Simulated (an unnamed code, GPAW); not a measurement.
# Cutoff, mesh and smearing for a 10-layer slab of Rh(110), part 2 of 3

How do cutoff, mesh, smearing and the dipole layer change the work function of a 10-layer slab of Rh(110)?

GPAW 26.7.0 and the unnamed code; unnamed-code plane waves; slab in vacuum with a dipole correction, relaxation; PAW set soft_1 (the session's first sound run).

So far, upper work function (eV): step 2 (relaxing the atoms) 4.64.

## Step 3: Plane waves, PBE

The work function is the vacuum plateau of the electrostatic potential less the Fermi level; a dipole layer lets the two faces have plateaus of their own.

This step: GPAW, PAW setups; slab in vacuum (GPAW 26.7.0).

Input file run.py:

```python
import json
import numpy as np
from ase import Atoms
from gpaw import GPAW, PW

slab = Atoms(
    ['Rh', 'Rh', 'Rh', 'Rh', 'Rh', 'Rh', 'Rh', 'Rh', 'Rh', 'Rh'],
    positions=[
        [1.90000, 1.34350, 8.00000],
        [0.00000, 0.00000, 9.34350],
        [1.90000, 1.34350, 10.68701],
        [0.00000, 0.00000, 12.03051],
        [1.90000, 1.34350, 13.37401],
        [0.00000, 0.00000, 14.75424],
        [1.90000, 1.34350, 16.08906],
        [0.00000, 0.00000, 17.45747],
        [1.90000, 1.34350, 18.85947],
        [0.00000, 0.00000, 20.08257]],
    cell=[[3.8, 0.0, 0.0], [0.0, 2.68701, 0.0], [0.0, 0.0, 28.09153]],
    pbc=[True, True, False])

slab.calc = GPAW(mode=PW(400), xc='PBE', kpts={'size': (8, 12, 1), 'gamma': True},
                 occupations={'name': 'fermi-dirac', 'width': 0.1}, nbands='160%',
                 convergence={'density': 1e-05}, maxiter=200,
                 poissonsolver={'dipolelayer': 'xy'},
                 symmetry={'tolerance': 1e-3}, txt='slab.txt')
result = {}
energy = slab.get_potential_energy()
fermi = slab.calc.get_fermi_level()
v = slab.calc.get_electrostatic_potential().mean((0, 1)) - fermi
n = slab.calc.get_pseudo_density().mean((0, 1))
L = slab.cell[2, 2]
z = np.arange(len(v)) * L / len(v)
low, high = slab.positions[:, 2].min(), slab.positions[:, 2].max()
below, above = np.interp([low - 5.8, high + 5.8], z, v)
slopes = [np.interp(x, z, np.gradient(v, z)) for x in (low - 5.8, high + 5.8)]
eps = np.array([[slab.calc.get_eigenvalues(k, s) for k in range(len(slab.calc.get_ibz_k_points()))]
                for s in range(slab.calc.get_number_of_spins())]) - fermi
top, bottom = eps[eps < 0].max(), eps[eps > 0].min()
dipole = slab.get_dipole_moment()[2]
print(f'energy {energy:.4f} eV, Fermi level {fermi:.4f} eV, dipole {dipole:.5f} e A')
print(f'potential 5.8 A off the faces, from the Fermi level: lower {below:.4f} eV, upper {above:.4f} eV')
print(f'slope of the potential there: lower {slopes[0]:.5f}, upper {slopes[1]:.5f} eV/A')
print(f'nearest levels on the mesh: {top:.4f} and {bottom:.4f} eV')
print('magnetic moment', round(slab.get_magnetic_moment(), 3))
result.update(energy=energy, fermi=fermi, dipole=dipole, below=below, above=above, slopes=slopes, edges=[top, bottom],
              z=z.tolist(), v=v.tolist(), n=n.tolist(), positions=slab.positions.tolist(),
              forces=slab.get_forces(apply_constraint=False).tolist(), moments=slab.get_magnetic_moments().tolist())
json.dump(result, open('result.json', 'w'))
```

Command:

```console
$ OMP_NUM_THREADS=1 OPENBLAS_NUM_THREADS=1 python run.py
```

The program printed:

```text
energy -69.6918 eV, Fermi level 3.2448 eV, dipole 0.00187 e A
potential 5.8 A off the faces, from the Fermi level: lower 4.6544 eV, upper 4.6229 eV
slope of the potential there: lower -0.00004, upper 0.00001 eV/A
nearest levels on the mesh: -0.0008 and 0.0025 eV
magnetic moment 0.0
```

This step gave:

```yaml
dipole_along_the_normal: 0.001869 e·Å
levels_nearest_the_fermi_level_on_the_mesh: -8.41e-4, 0.002478 eV from the Fermi level
upper_work_function: 4.623 eV
lower_work_function: 4.654 eV
```

The electrostatic potential energy of an electron (without an applied field's), less the Fermi level, planar mean oscillates, so the rows of the table below give means over windows of 1.35 Å about each position, cut where the curve ends. Its maxima inside the range that stand out by 2 % of the span (Å: eV): 8.6: -7.81, 10.0: -8.28, 11.3: -8.30, 12.7: -8.25, 14.0: -7.64, 15.4: -8.40, 16.8: -7.83, 18.1: -7.35, 19.5: -10.1. Its minima: 8.0: -14.6, 9.4: -15.5, 10.7: -15.6, 12.1: -15.5, 13.4: -15.4, 14.8: -15.5, 16.1: -15.5, 17.5: -15.3, 18.8: -15.7, 20.1: -15.0.

Table of electrostatic potential energy of an electron (without an applied field's), less the Fermi level, planar mean by z; means over each step:

z (Å), electrostatic potential energy of an electron (without an applied field's), less the Fermi level, planar mean (eV) and a bar from the least value:
```
     0.68        4.7 ##############################
     2.03        4.7 ##############################
     3.38        4.7 ##############################
     4.73        4.6 ##############################
     6.08        4.3 #############################
     7.43       -5.0 ##############
     8.78      -11.5 ##
    10.13      -11.9 ##
    11.48      -11.9 ##
    12.83      -11.8 ##
    14.18      -11.4 ###
    15.53      -11.9 ##
    16.88      -11.5 ##
    18.23      -11.1 ###
    19.58      -12.9 
    20.93       -1.5 ###################
    22.28        4.4 ##############################
    23.63        4.6 ##############################
    24.98        4.6 ##############################
    26.33        4.6 ##############################
    27.68        4.6 ##############################
```

The pseudo valence density, planar mean oscillates, so the rows of the table below give means over windows of 1 Å about each position, cut where the curve ends. Its maxima inside the range that stand out by 2 % of the span (Å: e/Å³): 7.9: 1.56, 9.4: 1.68, 10.6: 1.64, 12.1: 1.68, 13.3: 1.66, 14.8: 1.68, 16.0: 1.65, 17.5: 1.67, 18.9: 1.65, 20.0: 1.58. Its minima: 8.7: 0.633, 10.0: 0.614, 11.4: 0.638, 12.7: 0.612, 14.1: 0.604, 15.4: 0.621, 16.9: 0.610, 18.1: 0.574, 19.6: 0.772.

Pseudo valence density, planar mean against z; means over each step:

z (Å), pseudo valence density, planar mean (e/Å³) and a bar:
```
        4       0.00 
        5       0.00 
        6       0.01 
        7       0.17 ####
        8       1.17 ############################
        9       1.09 ##########################
       10       0.95 #######################
       11       1.11 ###########################
       12       1.23 ##############################
       13       1.07 ##########################
       14       0.91 ######################
       15       1.15 ############################
       16       1.21 #############################
       17       1.00 ########################
       18       0.92 ######################
       19       1.24 ##############################
       20       1.20 #############################
       21       0.23 ######
       22       0.01 
       23       0.00 
       24       0.00
```

Force by atom:

| atom | x (eV/Å) | y (eV/Å) | z (eV/Å) | size |
| --- | --- | --- | --- | --- |
| Rh1 | 0.000 | 0.000 | 0.575 | 0.575 |
| Rh2 | 0.000 | 0.000 | -0.798 | 0.798 |
| Rh3 | 0.000 | 0.000 | -0.266 | 0.266 |
| Rh4 | 0.000 | 0.000 | 0.273 | 0.273 |
| Rh5 | 0.000 | 0.000 | 0.085 | 0.085 |
| Rh6 | 0.000 | 0.000 | -0.006 | 0.006 |
| Rh7 | 0.000 | 0.000 | 0.014 | 0.014 |
| Rh8 | 0.000 | 0.000 | -0.012 | 0.012 |
| Rh9 | 0.000 | 0.000 | 0.025 | 0.025 |
| Rh10 | 0.000 | 0.000 | 0.113 | 0.113 |

The potential is flat to 4.1e-5 eV/Å where it is read, so the vacuum is wide enough. The geometry is the other program's minimum; here the largest force on a free atom is 0.11 eV/Å.

## Step 4: Cutoff 200

The cutoff limits how sharply the smooth valence waves can vary, which tells mostly near the atoms.

Changes to run.py since step 3:

```diff
@@ -21,3 +21,3 @@
 
-slab.calc = GPAW(mode=PW(400), xc='PBE', kpts={'size': (8, 12, 1), 'gamma': True},
+slab.calc = GPAW(mode=PW(200), xc='PBE', kpts={'size': (8, 12, 1), 'gamma': True},
                  occupations={'name': 'fermi-dirac', 'width': 0.1}, nbands='160%',
```

The program printed:

```text
energy -64.3029 eV, Fermi level 3.2769 eV, dipole 0.00182 e A
potential 5.8 A off the faces, from the Fermi level: lower 4.6868 eV, upper 4.6516 eV
slope of the potential there: lower -0.00026, upper -0.00009 eV/A
nearest levels on the mesh: -0.0039 and 0.0009 eV
magnetic moment 0.0
```

The run finished. A setting was moved off its sound value on purpose, so it serves as a test and not as the result.

The fault put into the input: a cutoff under that of the base run: the energy of the cell lies 5.4 eV from the base value (ecut = 200).

The two runs compared:

| quantity | this run | sound run | difference |
| --- | --- | --- | --- |
| upper work function (eV) | 4.6516 | 4.6229 | 0.0287 |
| lower work function (eV) | 4.6868 | 4.6544 | 0.0325 |

The two runs differ clearly in the lower work function: 4.69 eV against 4.65 eV.

## Step 5: Cutoff 300

The cutoff limits how sharply the smooth valence waves can vary, which tells mostly near the atoms.

Changes to run.py since step 4:

```diff
@@ -21,3 +21,3 @@
 
-slab.calc = GPAW(mode=PW(200), xc='PBE', kpts={'size': (8, 12, 1), 'gamma': True},
+slab.calc = GPAW(mode=PW(300), xc='PBE', kpts={'size': (8, 12, 1), 'gamma': True},
                  occupations={'name': 'fermi-dirac', 'width': 0.1}, nbands='160%',
```

The program printed:

```text
LinAlgError: The leading minor of order 96 of B is not positive definite. The factorization of B could not be completed and no eigenvalues or eigenvectors were computed.
```

The run ended with an error.

The program's message: “LinAlgError: The leading minor of order 96 of B is not positive definite. The factorization of B could not be completed and no eigenvalues or eigenvectors were computed.”

## Step 6: Cutoff 700: ecut = 700

The cutoff limits how sharply the smooth valence waves can vary, which tells mostly near the atoms.

Changes to run.py since step 5:

```diff
@@ -21,3 +21,3 @@
 
-slab.calc = GPAW(mode=PW(300), xc='PBE', kpts={'size': (8, 12, 1), 'gamma': True},
+slab.calc = GPAW(mode=PW(700), xc='PBE', kpts={'size': (8, 12, 1), 'gamma': True},
                  occupations={'name': 'fermi-dirac', 'width': 0.1}, nbands='160%',
```

The program printed:

```text
energy -70.0623 eV, Fermi level 3.2424 eV, dipole 0.00179 e A
potential 5.8 A off the faces, from the Fermi level: lower 4.6527 eV, upper 4.6215 eV
slope of the potential there: lower 0.00008, upper -0.00004 eV/A
nearest levels on the mesh: -0.0007 and 0.0026 eV
magnetic moment 0.0
```

This step gave:

```yaml
dipole_along_the_normal: 0.001792 e·Å
levels_nearest_the_fermi_level_on_the_mesh: -7.01e-4, 0.002648 eV from the Fermi level
upper_work_function: 4.621 eV
lower_work_function: 4.653 eV
```

The electrostatic potential energy of an electron (without an applied field's), less the Fermi level, planar mean oscillates, so the rows of the table below give means over windows of 1.36 Å about each position, cut where the curve ends. Its maxima inside the range that stand out by 2 % of the span (Å: eV): 8.6: -8.00, 10.0: -8.25, 11.4: -8.33, 12.7: -8.26, 14.0: -7.64, 15.5: -8.55, 16.8: -7.80, 18.1: -7.26, 19.5: -10.1. Its minima: 8.0: -14.6, 9.3: -15.4, 10.7: -15.6, 12.0: -15.4, 13.4: -15.4, 14.8: -15.5, 16.1: -15.5, 17.4: -15.3, 18.9: -15.8, 20.1: -15.0.

Electrostatic potential energy of an electron (without an applied field's), less the Fermi level, planar mean against z; means over each step:

| z (Å) | electrostatic potential energy of an electron (without an applied field's), less the Fermi level, planar mean (eV) |
| --- | --- |
| 0.68 | 4.65 |
| 2.04 | 4.65 |
| 3.40 | 4.65 |
| 4.76 | 4.64 |
| 6.12 | 4.21 |
| 7.48 | -5.65 |
| 8.84 | -11.5 |
| 10.20 | -11.9 |
| 11.56 | -11.9 |
| 12.92 | -11.8 |
| 14.28 | -11.4 |
| 15.64 | -11.9 |
| 17.00 | -11.5 |
| 18.36 | -11.3 |
| 19.72 | -12.5 |
| 21.08 | 0.217 |
| 22.44 | 4.49 |
| 23.80 | 4.62 |
| 25.16 | 4.62 |
| 26.52 | 4.62 |
| 27.88 | 4.62 |

The pseudo valence density, planar mean oscillates, so the rows of the table below give means over windows of 1 Å about each position, cut where the curve ends. Its maxima inside the range that stand out by 2 % of the span (Å: e/Å³): 8.0: 1.64, 9.3: 1.67, 10.8: 1.65, 12.0: 1.69, 13.3: 1.66, 14.8: 1.68, 16.1: 1.67, 17.5: 1.67, 18.9: 1.64, 20.1: 1.66. Its minima: 8.7: 0.617, 10.0: 0.625, 11.4: 0.617, 12.7: 0.613, 14.1: 0.593, 15.4: 0.620, 16.7: 0.610, 18.1: 0.567, 19.4: 0.747.

Table of pseudo valence density, planar mean by z; means over each step:

| z (Å) | pseudo valence density, planar mean (e/Å³) |
| --- | --- |
| 4 | 6.2e-5 |
| 5 | 7.6e-4 |
| 6 | 0.00991 |
| 7 | 0.171 |
| 8 | 1.17 |
| 9 | 1.09 |
| 10 | 0.937 |
| 11 | 1.12 |
| 12 | 1.23 |
| 13 | 1.07 |
| 14 | 0.898 |
| 15 | 1.16 |
| 16 | 1.22 |
| 17 | 0.996 |
| 18 | 0.916 |
| 19 | 1.24 |
| 20 | 1.21 |
| 21 | 0.225 |
| 22 | 0.0121 |
| 23 | 9.1e-4 |
| 24 | 7.4e-5 |

Force by atom:

| atom | x (eV/Å) | y (eV/Å) | z (eV/Å) | size |
| --- | --- | --- | --- | --- |
| Rh1 | 0.000 | 0.000 | 0.583 | 0.583 |
| Rh2 | 0.000 | 0.000 | -0.794 | 0.794 |
| Rh3 | 0.000 | 0.000 | -0.264 | 0.264 |
| Rh4 | 0.000 | 0.000 | 0.273 | 0.273 |
| Rh5 | 0.000 | 0.000 | 0.083 | 0.083 |
| Rh6 | 0.000 | 0.000 | -0.005 | 0.005 |
| Rh7 | 0.000 | 0.000 | 0.011 | 0.011 |
| Rh8 | 0.000 | 0.000 | -0.012 | 0.012 |
| Rh9 | 0.000 | 0.000 | 0.025 | 0.025 |
| Rh10 | 0.000 | 0.000 | 0.099 | 0.099 |

The upper face's work function is 4.621 eV, against 4.623 eV in the first plane-wave PBE run at this geometry.

## Step 7: K mesh 3×4

The mesh in the plane samples the bands: a metal's Fermi level needs it dense, and band edges must lie on it.

Changes to run.py since step 6:

```diff
@@ -21,3 +21,3 @@
 
-slab.calc = GPAW(mode=PW(700), xc='PBE', kpts={'size': (8, 12, 1), 'gamma': True},
+slab.calc = GPAW(mode=PW(400), xc='PBE', kpts={'size': (3, 4, 1), 'gamma': True},
                  occupations={'name': 'fermi-dirac', 'width': 0.1}, nbands='160%',
```

The program printed:

```text
energy -70.5001 eV, Fermi level 3.2024 eV, dipole 0.00220 e A
potential 5.8 A off the faces, from the Fermi level: lower 4.6655 eV, upper 4.6282 eV
slope of the potential there: lower -0.00016, upper 0.00003 eV/A
nearest levels on the mesh: -0.0080 and 0.0062 eV
magnetic moment 0.0
```

The run finished with changed settings (kpts = [3, 4]); it serves as a test.

Side by side:

| quantity | this run | sound run | difference |
| --- | --- | --- | --- |
| upper work function (eV) | 4.6282 | 4.6229 | 0.00535 |
| lower work function (eV) | 4.6655 | 4.6544 | 0.0111 |

## Step 8: K mesh 5×7

The mesh in the plane samples the bands: a metal's Fermi level needs it dense, and band edges must lie on it.

Changes to run.py since step 7:

```diff
@@ -21,3 +21,3 @@
 
-slab.calc = GPAW(mode=PW(400), xc='PBE', kpts={'size': (3, 4, 1), 'gamma': True},
+slab.calc = GPAW(mode=PW(400), xc='PBE', kpts={'size': (5, 7, 1), 'gamma': True},
                  occupations={'name': 'fermi-dirac', 'width': 0.1}, nbands='160%',
```

The program printed:

```text
energy -69.7897 eV, Fermi level 3.2421 eV, dipole 0.00169 e A
potential 5.8 A off the faces, from the Fermi level: lower 4.6571 eV, upper 4.6288 eV
slope of the potential there: lower -0.00006, upper 0.00002 eV/A
nearest levels on the mesh: -0.0063 and 0.0103 eV
magnetic moment 0.0
```

The run finished with changed settings (kpts = [5, 7]); it serves as a test.

Side by side:

| quantity | this run | sound run | difference |
| --- | --- | --- | --- |
| upper work function (eV) | 4.6288 | 4.6229 | 0.00595 |
| lower work function (eV) | 4.6571 | 4.6544 | 0.00277 |

## Step 9: K mesh 12×18: kpts = [12, 18]

The mesh in the plane samples the bands: a metal's Fermi level needs it dense, and band edges must lie on it.

Changes to run.py since step 8:

```diff
@@ -21,3 +21,3 @@
 
-slab.calc = GPAW(mode=PW(400), xc='PBE', kpts={'size': (5, 7, 1), 'gamma': True},
+slab.calc = GPAW(mode=PW(400), xc='PBE', kpts={'size': (12, 18, 1), 'gamma': True},
                  occupations={'name': 'fermi-dirac', 'width': 0.1}, nbands='160%',
```

The program printed:

```text
energy -69.6918 eV, Fermi level 3.2444 eV, dipole 0.00185 e A
potential 5.8 A off the faces, from the Fermi level: lower 4.6566 eV, upper 4.6255 eV
slope of the potential there: lower -0.00004, upper 0.00003 eV/A
nearest levels on the mesh: -0.0015 and 0.0024 eV
magnetic moment 0.0
```

Numbers from this step:

- dipole along the normal: 0.001845 e·Å
- levels nearest the Fermi level on the mesh: -0.001479, 0.002359 eV from the Fermi level
- upper work function: 4.626 eV
- lower work function: 4.657 eV

The upper face's work function is 4.626 eV, against 4.623 eV in the first plane-wave PBE run at this geometry.

## Step 10: Scheme Marzari-Vanderbilt, smearing 0.2

Smearing changes the occupations near the Fermi level, and with them the level itself. Smearing helps the SCF of a metal converge, but it blurs occupations at band edges near the Fermi level.

Changes to run.py since step 9:

```diff
@@ -21,4 +21,4 @@
 
-slab.calc = GPAW(mode=PW(400), xc='PBE', kpts={'size': (12, 18, 1), 'gamma': True},
-                 occupations={'name': 'fermi-dirac', 'width': 0.1}, nbands='160%',
+slab.calc = GPAW(mode=PW(400), xc='PBE', kpts={'size': (8, 12, 1), 'gamma': True},
+                 occupations={'name': 'marzari-vanderbilt', 'width': 0.2}, nbands='160%',
                  convergence={'density': 1e-05}, maxiter=200,
```

The program printed:

```text
energy -69.6901 eV, Fermi level 3.2294 eV, dipole 0.00235 e A
potential 5.8 A off the faces, from the Fermi level: lower 4.6813 eV, upper 4.6413 eV
slope of the potential there: lower -0.00005, upper 0.00006 eV/A
nearest levels on the mesh: -0.0044 and 0.0012 eV
magnetic moment 0.0
```

Numbers from this step:

```
dipole along the normal                    : 0.002345 e·Å
levels nearest the Fermi level on the mesh : -0.004384, 0.001234 eV from the Fermi level
upper work function                        : 4.641 eV
lower work function                        : 4.681 eV
```

The electrostatic potential energy of an electron (without an applied field's), less the Fermi level, planar mean oscillates, so the rows of the table below give means over windows of 1.35 Å about each position, cut where the curve ends. Its maxima inside the range that stand out by 2 % of the span (Å: eV): 8.6: -7.80, 10.0: -8.27, 11.3: -8.29, 12.7: -8.24, 14.0: -7.64, 15.4: -8.39, 16.8: -7.82, 18.1: -7.34, 19.5: -10.1. Its minima: 8.0: -14.5, 9.4: -15.5, 10.7: -15.6, 12.1: -15.5, 13.4: -15.4, 14.8: -15.5, 16.1: -15.4, 17.5: -15.3, 18.8: -15.7, 20.1: -15.0.

Electrostatic potential energy of an electron (without an applied field's), less the Fermi level, planar mean against z; means over each step:

| z (Å) | electrostatic potential energy of an electron (without an applied field's), less the Fermi level, planar mean (eV) |
| --- | --- |
| 0.68 | 4.68 |
| 2.03 | 4.68 |
| 3.38 | 4.68 |
| 4.73 | 4.67 |
| 6.08 | 4.29 |
| 7.43 | -4.94 |
| 8.78 | -11.5 |
| 10.13 | -11.9 |
| 11.48 | -11.9 |
| 12.83 | -11.8 |
| 14.18 | -11.4 |
| 15.53 | -11.9 |
| 16.88 | -11.5 |
| 18.23 | -11.1 |
| 19.58 | -12.9 |
| 20.93 | -1.53 |
| 22.28 | 4.45 |
| 23.63 | 4.63 |
| 24.98 | 4.64 |
| 26.33 | 4.64 |
| 27.68 | 4.64 |

The upper face's work function is 4.641 eV, against 4.623 eV in the first plane-wave PBE run at this geometry.

## Step 11: Result by level

Results by setting:

| no. | run | upper work function (eV) | lower work function (eV) |
| --- | --- | --- | --- |
| 1 | pw | 4.623 | 4.654 |
| 2 | cutoff 700 | 4.621 | 4.653 |
| 3 | k mesh 12×18 | 4.626 | 4.657 |
| 4 | scheme Marzari-Vanderbilt, smearing 0.2 | 4.641 | 4.681 |

(Part 2 of 3 ends here.)

[Logs are printed without paths, hosts, clocks, repeated set-up lines and the standing remarks that a program may print on its own settings, such as how far it seeks lower states.]

[Hosts, paths, dates, database ids (printed as entryN), source tags and the programs' standing remarks are cut or masked in the printed files.]
